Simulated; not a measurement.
# The NbSi2As4 monolayer between two gates, part 2 of 5

Wanted: Fermi level and gate voltage of the NbSi2As4 monolayer as it is charged.

Plane-wave DFT, PBE-D3(BJ), built-in PAW (the session's first sound run).

So far. Step 2 (Relaxing the slab): The lattice constant a goes from 3.630 to 3.625 Å.

## (3) Gated layer, added electrons 0, start network

The slab is cut off from its images along the normal. A charged sheet stands for each gate, the layer takes the opposite charge, and a barrier ahead of the sheet keeps electrons from leaking to it. The uncharged case sets the zero; a dense mesh is needed because few carriers fill a small part of the zone.

The cell differs from the one that the last finished run ended in (c 49.414 → 49.188 Å).

Contents of input.yaml:

```yaml
crystal:
  lattice:
    - [3.6248747103, 0.0, 0.0]
    - [-1.8124373551, 3.1392335846, 0.0]
    - [0.0, 0.0, 49.1883008772]
  atoms:
    - { symbol: As, position: [0.0, 0.0, 0.3984687344] }
    - { symbol: Si, position: [0.3333333333, 0.6666666667, 0.4208903251] }
    - { symbol: As, position: [0.3333333333, 0.6666666667, 0.4684851665] }
    - { symbol: Nb, position: [0.0, 0.0, 0.5] }
    - { symbol: As, position: [0.3333333333, 0.6666666667, 0.5315148335] }
    - { symbol: Si, position: [0.3333333333, 0.6666666667, 0.5791096749] }
    - { symbol: As, position: [0.0, 0.0, 0.6015312656] }
  periodic: [true, true, false]
  symmetry: { detect: true }
kpoints:
  mp_grid: { grid: [36, 36, 1] }
  band_path:
    path: [[0, 0, 0], [0.5, 0, 0], [0.33333333, 0.33333333, 0], [0, 0, 0]]
    npoints: 16
hamiltonian:
  xc: pbe
  dispersion: d3bj
scf:
  occupations: { method: fermi_dirac, width: 0.05 }
  convergence: { dr2_threshold: 1.0e-10 }
output:
  forces: true
  eigenvalues: true
  dos: { projected: true, e_range: [-3, 3], de: 0.01 }
  write_potential: true
  write_density: true
  volumetric_format: npy
  elf: true
external_charges:
  - { charge: 0, barrier: 10, axis: 3, height: 32.088, sigma: 0.25 }
  - { charge: 0, barrier: 10, axis: 3, height: 17.1, sigma: 0.25 }
```

Run with:

```console
$ dft run input.yaml --threads 4 --pin off --max-ram 12288MiB --backend cpu --events-out ev --progress --plain --runs-dir out
```

Numbers of over 12 decimals in the logs are rounded to 6 here.

Output:

```text
[...]
Crystal: 7 atoms, lattice volume = 559.730 Å³
Basis set: ecut = 420 eV, 10773 PW (Γ), exchange–correlation on 50×50×720 points (8 copies of the dense FFT grid, shifted against one another)
Bands: 49, of which v1, the nominal top of the filled ones, is band 41 counted from 1 (40 counted from 0)
Symmetry: 6 space group operations
k-points: 127 of 1296 (time reversal used)
[...]
SCF iter   1: F=—  HF=-25252.013700 eV  |F-HF|=—  |Δ(HF+E_count)|=         —  Δρ=2.53e-3  dr2=1.84e-1  ethr=1.77e-3  ⟨swp⟩=15.4  Hψ=39186  notcnv=0
[...]
SCF iter  11: F=-25252.011985 eV  HF=-25252.011985 eV  |F-HF|=9.82e-10  |Δ(HF+E_count)|=   3.38e-9  Δρ=5.35e-8  dr2=4.63e-11  ethr=1.00e-12  ⟨swp⟩=23.0  Hψ=52078  notcnv=0
SCF 1 converged in 11 iterations: F = -25252.011985 eV  dr2 = 4.63e-11
[...]
NSCF: frozen V_eff on 49 k-points
WARN: The output density's exchange-correlation potential varies sharply where the density is thin. Do not read a vacuum level from v_tot or v_xc, or from such a field of the output density. On a cell that repeats whose density bears no net charge and no dipole along the vacuum's axis use v_es (v_loc + v_h of the components); under efield.dipole_correction with no amplitude use v_es + v_field, which holds any externa [...]
SCF converged after 11 iterations
Free energy (F): -25252.011985 eV
[...]
Internal energy: -25251.986105 eV  (E = F + TS)
E sigma→0 (E₀):  -25251.999045 eV
Entropy (-TS):   -0.025880 eV (-3.697 meV/atom)
Fermi energy:    -4.663380 eV
[...]
--- Forces (eV/Å), atoms and charges each counted from 1 ---
  atom   1  As     0.00000000     0.00000000     0.14730381
  atom   2  Si    -0.00000000    -0.00000000     0.02125933
  atom   3  As    -0.00000000     0.00000000    -0.00018994
  atom   4  Nb    -0.00000000     0.00000000     0.00000293
  atom   5  As     0.00000000     0.00000000     0.00018590
  atom   6  Si    -0.00000000     0.00000000    -0.02127685
  atom   7  As    -0.00000000    -0.00000000    -0.14743647
  external charge   1     0.00000000     0.00000000     0.17093102
  external charge   2     0.00000000     0.00000000    -0.17078153
  max |Σ_I F_I| component, the external charges' with the atoms': 1.80e-6 eV/Å
--- Band table (eV; the first three rows and the last of 127) ---
  k-point 0: bands = [... 37 lower, -5.2448, -4.9143, -4.9143, -4.3555, -2.1840, -2.1189, -1.7587, -1.7587, ... 4 higher]
  k-point 1: bands = [... 37 lower, -5.2668, -4.9398, -4.9306, -4.3472, -2.0947, -2.0392, -1.7811, -1.7350, ... 4 higher]
  k-point 2: bands = [... 37 lower, -5.3295, -4.9905, -4.9777, -4.3380, -1.9792, -1.9204, -1.7287, -1.6674, ... 4 higher]
  k-point 126: bands = [... 37 lower, -7.1389, -6.1039, -5.3302, -4.0241, -3.1489, -2.9898, -2.7299, -2.1009, ... 4 higher]
```

Elapsed: 2.4 min, on 4 threads of Arm Neoverse V2, shared host; peak memory 2.5 GiB; 9.5 min of CPU time.

This step gave:

| Quantity | Value |
| --- | --- |
| energy at zero smearing | -25251.9990 eV |
| potential beyond the upper barrier and gate, less the barrier, from the Fermi level | 4.663 eV |

Running mean over a fixed 2.6 Å (it still follows the layers) of the planar mean; beyond a gate it holds the 10 eV model barrier. Table of electron's electrostatic potential energy less the Fermi level by z:

```
z (Å)  electron's electrostatic potential energy less the Fermi level (eV)
    4                                                                 14.7
    5                                                                 14.7
    6                                                                 14.7
    7                                                                 14.7
    8                                                                 14.7
    9                                                                 14.7
   10                                                                 14.7
   11                                                                 14.7
   12                                                                 14.7
   13                                                                 14.7
   14                                                                 14.7
   15                                                                 14.7
   16                                                                 13.8
   17                                                                 9.94
   18                                                                 4.51
   19                                                               -0.655
   20                                                                -5.14
   21                                                                -4.24
   22                                                                -1.69
   23                                                                -2.53
   24                                                                -7.24
   25                                                                -7.58
   26                                                                -3.63
   27                                                                -1.24
   28                                                                -4.02
   29                                                                -5.26
   30                                                                -1.70
   31                                                                 3.38
   32                                                                 9.13
   33                                                                 13.1
   34                                                                 14.7
   35                                                                 14.7
   36                                                                 14.7
   37                                                                 14.7
   38                                                                 14.7
   39                                                                 14.7
   40                                                                 14.7
   41                                                                 14.7
   42                                                                 14.7
   43                                                                 14.7
   44                                                                 14.7
   45                                                                 14.7
```

The density of states has structure finer than the step of the table below, so its rows give means over 0.2 eV, whole bins alone (the curve runs from -3 to 1.99 eV). Peaks (eV: height): -2.08: 8.19, -1.53: 7.83, -1.47: 9.32, -1.36: 14.0, -1.18: 9.63, -1.00: 8.67, -0.11: 7.26.

The density of states by energy, zero at the Fermi level; means over each step:

energy (eV), density of states (states/eV a cell) and a bar:
```
     -2.8        3.3 ##############
     -2.6        4.4 ###################
     -2.4        5.6 ########################
     -2.2        5.6 ########################
     -2.0        6.5 ############################
     -1.8        5.2 #######################
     -1.6        4.4 ###################
     -1.4        6.9 ##############################
     -1.2        6.3 ###########################
     -1.0        6.6 #############################
     -0.8        4.3 ###################
     -0.6        2.8 ############
     -0.4        1.4 ######
     -0.2        3.1 #############
      0.0        3.3 ##############
      0.2        2.1 #########
      0.4        1.2 #####
      0.6        0.3 ##
      0.8        0.0 
      1.0        0.0 
      1.2        0.0 
      1.4        1.1 #####
      1.6        3.0 #############
      1.8        3.3 ##############
```

Projected DOS per atom over height of the atomic layer and energy from the Fermi level. Layers: As Si As Nb As Si As from below.

Values in states/eV, 22 rows by 7 columns, each cell a mean:
```
0.39 0.47 0.16 0.82 0.16 0.47 0.39
0.43 0.53 0.17 0.84 0.17 0.53 0.43
0.09 0.18 0.11 0.50 0.11 0.18 0.09
0.00 0.00 0.00 0.00 0.00 0.00 0.00
0.00 0.00 0.00 0.00 0.00 0.00 0.00
0.00 0.00 0.00 0.02 0.00 0.00 0.00
0.01 0.01 0.04 0.41 0.04 0.01 0.01
0.10 0.07 0.10 1.21 0.10 0.07 0.10
0.09 0.09 0.21 1.75 0.21 0.09 0.09
0.10 0.09 0.45 2.16 0.45 0.09 0.10
0.09 0.03 0.23 0.72 0.23 0.03 0.09
0.24 0.10 0.55 1.09 0.55 0.10 0.24
0.52 0.18 1.00 1.15 1.00 0.18 0.52
0.80 0.25 1.49 1.68 1.49 0.25 0.80
1.11 0.24 1.16 1.43 1.16 0.24 1.11
0.99 0.36 0.73 1.20 0.73 0.36 0.99
0.98 0.44 0.60 0.89 0.60 0.44 0.98
1.34 0.55 0.75 0.88 0.75 0.55 1.34
1.12 0.52 0.74 0.71 0.74 0.52 1.12
1.02 0.64 0.73 0.61 0.73 0.64 1.02
0.60 0.48 0.60 0.57 0.60 0.48 0.60
0.52 0.44 0.49 0.65 0.49 0.44 0.52
```
Columns: height of the atomic layer (Å) from 19.6 to 29.6 (not evenly spaced); rows upwards: energy from the Fermi level (eV) from -2.98 to 1.97.

Electronic bands along the path, in eV, zero at the Fermi level:

```
  point  band 37  band 38  band 39  band 40  band 41  band 42  band 43  band 44
      Γ    -0.58    -0.58    -0.25    -0.25     0.31     2.48     2.54     2.90
halfway    -1.65    -1.13    -1.07    -0.90    -0.12     1.89     2.00     2.59
      M    -1.80    -1.65    -1.63    -0.61    -0.10     1.58     1.58     2.06
halfway    -2.14    -1.81    -1.34    -0.98     0.15     1.62     2.19     2.34
      K    -2.74    -2.48    -1.44    -0.67     0.64     1.51     1.67     1.93
halfway    -1.92    -1.36    -1.01    -0.95    -0.11     2.15     2.53     2.67
      Γ    -0.58    -0.58    -0.25    -0.25     0.31     2.48     2.54     2.90
```

Force by atom:

```
atom  x (eV/Å)  y (eV/Å)  z (eV/Å)   size
 As1     0.000     0.000     0.147  0.147
 Si2     0.000     0.000     0.021  0.021
 As3     0.000     0.000     0.000  0.000
 Nb4     0.000     0.000     0.000  0.000
 As5     0.000     0.000     0.000  0.000
 Si6     0.000     0.000    -0.021  0.021
 As7     0.000     0.000    -0.147  0.147
```

Valence density in the ca plane at fractional y = 0.667, with atoms of Si and As within 0.2 Å of it. It is the smooth field of the valence electrons, not physical close to the nuclei.

Ten steps, logarithmic in the rise over the least value, from '0' (0 e/Å³) to '9' (23 e/Å³), each cell a mean:
```
00000000000000000001111110000011112211110000
00000000000000000001121110000001112211100000
00000000000000000001111110000111111111111000
00000000000000000000112211111232211112332111
00000000000000000000112111222576321123675222
00000000000000000000011101224898521125997322
00000000000000000000011111223798421125896322
00000000000000000000112211112354211123443211
00000000000000000001112111101122111111221101
```
Columns run along c (16.0 Å, from fractional 0.25 to 0.57 of the cell), rows up along a (3.6 Å). Atoms in or near the plane, at fractional coordinates: Si at (0.42, 0.33), As at (0.47, 0.33), As at (0.53, 0.33).

ELF in the ca plane at fractional y = 0.667, with atoms of Si and As within 0.2 Å of it. It is the smooth field of the valence electrons, not physical close to the nuclei.

Values, 5 rows by 16 columns, each cell a mean:
```
0.00 0.08 0.53 0.62 0.53 0.23 0.13 0.30 0.18 0.18 0.30 0.10 0.31 0.54 0.64 0.43
0.00 0.04 0.35 0.56 0.67 0.42 0.35 0.56 0.24 0.32 0.55 0.30 0.50 0.65 0.54 0.27
0.00 0.00 0.05 0.27 0.56 0.58 0.65 0.47 0.41 0.49 0.45 0.70 0.52 0.55 0.19 0.03
0.00 0.00 0.02 0.20 0.40 0.58 0.65 0.31 0.41 0.47 0.29 0.75 0.49 0.40 0.13 0.02
0.00 0.02 0.20 0.45 0.72 0.55 0.52 0.65 0.34 0.44 0.64 0.50 0.59 0.69 0.40 0.15
```
Columns run along c (16.0 Å, from fractional 0.32 to 0.65 of the cell), rows up along a (3.6 Å). Atoms in or near the plane, at fractional coordinates: Si at (0.42, 0.33), As at (0.47, 0.33), As at (0.53, 0.33), Si at (0.58, 0.33).

Electrostatic potential energy in the ca plane at fractional y = 0.667, with atoms of Si and As within 0.2 Å of it. With pseudopotentials it is smooth inside the atoms' cores, unlike the true potential.

Ten even steps from '0' (-33 eV) to '9' (10 eV), each cell a mean:
```
99999999999999877776555667777776654456777777
99999999999999877776555677777777654456777777
99999999999999877776656666777666655556666777
99999999999999877777665334666434566665434666
99999999999999877777652000453354356653553454
99999999999999877777640000242698346643995341
99999999999999877777650000353587356643784352
99999999999999877777663112564333466653333565
99999999999999877776665556676655665566556676
```
Columns run along c (16.0 Å, from fractional 0.25 to 0.57 of the cell; values clipped at the 3rd and 97th percentile), rows up along a (3.6 Å). Atoms in or near the plane, at fractional coordinates: Si at (0.42, 0.33), As at (0.47, 0.33), As at (0.53, 0.33).

There is no gap.

## (4) Gated layer, added electrons 3×10¹³ per cm²

input.yaml, as its differences from that of step 3:

```diff
@@ -15,2 +15,3 @@
   symmetry: { detect: true }
+total_charge: -0.034138
 kpoints:
@@ -29,3 +30,2 @@
   eigenvalues: true
-  dos: { projected: true, e_range: [-3, 3], de: 0.01 }
   write_potential: true
@@ -33,5 +33,6 @@
   volumetric_format: npy
-  elf: true
 external_charges:
   - { charge: 0, barrier: 10, axis: 3, height: 32.088, sigma: 0.25 }
+  - { charge: 0.017069, axis: 3, height: 33.588, sigma: 0.33 }
   - { charge: 0, barrier: 10, axis: 3, height: 17.1, sigma: 0.25 }
+  - { charge: 0.017069, axis: 3, height: 15.6, sigma: 0.33 }
```

Output:

```text
[...]
Crystal: 7 atoms, lattice volume = 559.730 Å³
Basis set: ecut = 420 eV, 10773 PW (Γ), exchange–correlation on 50×50×720 points (8 copies of the dense FFT grid, shifted against one another)
Bands: 49, of which v1, the nominal top of the filled ones, is band 41 counted from 1 (40 counted from 0)
Symmetry: 6 space group operations
k-points: 127 of 1296 (time reversal used)
[...]
SCF iter   1: F=—  HF=-25253.522150 eV  |F-HF|=—  |Δ(HF+E_count)|=         —  Δρ=2.60e-2  dr2=5.61e0  ethr=3.10e-3  ⟨swp⟩=14.8  Hψ=39357  notcnv=0
[...]
SCF iter  12: F=-25252.157600 eV  HF=-25252.157600 eV  |F-HF|=1.53e-9  |Δ(HF+E_count)|=   2.87e-9  Δρ=8.96e-8  dr2=6.51e-11  ethr=1.00e-12  ⟨swp⟩=26.1  Hψ=57392  notcnv=0
SCF 1 converged in 12 iterations: F = -25252.157600 eV  dr2 = 6.51e-11
[...]
SCF converged after 12 iterations
Free energy (F): -25252.157600 eV
[...]
Internal energy: -25252.132101 eV  (E = F + TS)
E sigma→0 (E₀):  -25252.144850 eV
Entropy (-TS):   -0.025499 eV (-3.643 meV/atom)
Fermi energy:    -3.818102 eV
[...]
--- Forces (eV/Å), atoms and charges each counted from 1 ---
  atom   1  As     0.00000000     0.00000000     0.14580665
  atom   2  Si    -0.00000000    -0.00000000     0.05754370
  atom   3  As    -0.00000000     0.00000000    -0.00152604
  atom   4  Nb    -0.00000000    -0.00000000     0.00000305
  atom   5  As    -0.00000000     0.00000000     0.00152165
  atom   6  Si    -0.00000000    -0.00000000    -0.05756173
  atom   7  As    -0.00000000    -0.00000000    -0.14594476
  external charge   1     0.00000000     0.00000000     0.18256132
  external charge   2     0.00000000     0.00000000    -0.00231292
  external charge   3     0.00000000     0.00000000    -0.18240530
  external charge   4     0.00000000     0.00000000     0.00231292
  max |Σ_I F_I| component, the external charges' with the atoms': 1.44e-6 eV/Å
--- Band table (eV; the first three rows and the last of 127) ---
  k-point 0: bands = [... 37 lower, -4.4607, -4.0901, -4.0901, -3.5439, -1.4048, -1.3381, -0.9461, -0.9461, ... 4 higher]
  k-point 1: bands = [... 37 lower, -4.4826, -4.1126, -4.1060, -3.5350, -1.3150, -1.2581, -0.9689, -0.9221, ... 4 higher]
  k-point 2: bands = [... 37 lower, -4.5449, -4.1599, -4.1524, -3.5240, -1.1855, -1.1328, -0.9303, -0.8537, ... 4 higher]
  k-point 126: bands = [... 37 lower, -6.3423, -5.3307, -4.5319, -3.1868, -2.3418, -2.1446, -1.9323, -1.2966, ... 4 higher]
```

It took 2.5 min on 4 threads; peak memory 2.5 GiB.

Numbers from this step:

```yaml
energy_at_zero_smearing: -25252.1449 eV
potential_beyond_the_upper_barrier_and_gate_less_the_barrier_from_the_fermi_level: 3.818 eV
```

Electronic bands along the path, in eV, zero at the Fermi level:

```
  point  band 37  band 38  band 39  band 40  band 41  band 42  band 43  band 44
      Γ    -0.64    -0.64    -0.27    -0.27     0.27     2.41     2.48     2.87
halfway    -1.69    -1.17    -1.09    -0.91    -0.13     1.83     1.94     2.55
      M    -1.87    -1.69    -1.66    -0.62    -0.11     1.51     1.52     2.01
halfway    -2.18    -1.86    -1.37    -1.02     0.14     1.59     2.19     2.28
      K    -2.75    -2.52    -1.51    -0.71     0.63     1.48     1.67     1.89
halfway    -1.94    -1.42    -1.02    -0.97    -0.12     2.12     2.52     2.64
      Γ    -0.64    -0.64    -0.27    -0.27     0.27     2.41     2.48     2.87
```

Force by atom:

```
atom  x (eV/Å)  y (eV/Å)  z (eV/Å)   size
 As1     0.000     0.000     0.146  0.146
 Si2     0.000     0.000     0.058  0.058
 As3     0.000     0.000    -0.002  0.002
 Nb4     0.000     0.000     0.000  0.000
 As5     0.000     0.000     0.002  0.002
 Si6     0.000     0.000    -0.058  0.058
 As7     0.000     0.000    -0.146  0.146
```

Against the uncharged case this takes +0.85 V.

## (5) Gated layer, added electrons -3×10¹³ per cm²

input.yaml, as its differences from that of step 4:

```diff
@@ -15,3 +15,3 @@
   symmetry: { detect: true }
-total_charge: -0.034138
+total_charge: 0.034138
 kpoints:
@@ -35,4 +35,4 @@
   - { charge: 0, barrier: 10, axis: 3, height: 32.088, sigma: 0.25 }
-  - { charge: 0.017069, axis: 3, height: 33.588, sigma: 0.33 }
+  - { charge: -0.017069, axis: 3, height: 33.588, sigma: 0.33 }
   - { charge: 0, barrier: 10, axis: 3, height: 17.1, sigma: 0.25 }
-  - { charge: 0.017069, axis: 3, height: 15.6, sigma: 0.33 }
+  - { charge: -0.017069, axis: 3, height: 15.6, sigma: 0.33 }
```

Output:

```text
[...]
Crystal: 7 atoms, lattice volume = 559.730 Å³
Basis set: ecut = 420 eV, 10773 PW (Γ), exchange–correlation on 50×50×720 points (8 copies of the dense FFT grid, shifted against one another)
Bands: 49, of which v1, the nominal top of the filled ones, is band 40 counted from 1 (39 counted from 0)
Symmetry: 6 space group operations
k-points: 127 of 1296 (time reversal used)
[...]
--- Band table (eV; the first three rows and the last of 127) ---
  k-point 0: bands = [... 36 lower, -6.0339, -6.0339, -5.7410, -5.7410, -5.1726, -2.9685, -2.9047, -2.5776, ... 5 higher]
  k-point 1: bands = [... 36 lower, -6.1421, -6.0560, -5.7702, -5.7577, -5.1651, -2.8797, -2.8254, -2.5994, ... 5 higher]
  k-point 2: bands = [... 36 lower, -6.3200, -6.1191, -5.8253, -5.8058, -5.1577, -2.7808, -2.7144, -2.5308, ... 5 higher]
  k-point 126: bands = [... 36 lower, -8.2464, -7.9422, -6.8817, -6.1325, -4.8674, -3.9620, -3.8408, -3.5334, ... 5 higher]
[key lines of the parts left out:]
SCF converged after 13 iterations
Free energy (F): -25251.839141 eV
Fermi energy:    -5.514351 eV
```

The job ended after 2.6 min (4 threads; peak memory 2.5 GiB; 10 min of CPU time).

Electronic bands along the path, in eV, zero at the Fermi level:

```
  point  band 37  band 38  band 39  band 40  band 41  band 42  band 43  band 44
      Γ    -0.52    -0.52    -0.23    -0.23     0.34     2.55     2.61     2.94
halfway    -1.62    -1.08    -1.06    -0.89    -0.10     1.94     2.06     2.62
      M    -1.72    -1.63    -1.56    -0.60    -0.09     1.64     1.65     2.11
halfway    -2.10    -1.76    -1.31    -0.93     0.17     1.65     2.20     2.39
      K    -2.73    -2.43    -1.37    -0.62     0.65     1.55     1.67     1.98
halfway    -1.90    -1.31    -1.00    -0.93    -0.10     2.19     2.55     2.70
      Γ    -0.52    -0.52    -0.23    -0.23     0.34     2.55     2.61     2.94
```

Against the uncharged case this takes -0.85 V.

[end of part 2 of 5]

[Logs are printed without paths, hosts, clocks, repeated set-up lines and the standing remarks that a program may print on its own settings, such as how far it seeks lower states.]

[Hosts, paths, dates, database ids (printed as entryN), source tags and the programs' standing remarks are cut or masked in the printed files.]

[Maps of the electrostatic potential energy from the program leave out the sawtooth potential of an applied field or a dipole correction, so their vacuum need not be flat; planar profiles and work functions include it.]

[The density of states shown here was stored with 400 of the rows of the run's finer table, so its peaks can read low, often by over a quarter, or be missed, and its means over a window can be off by a tenth or more.]
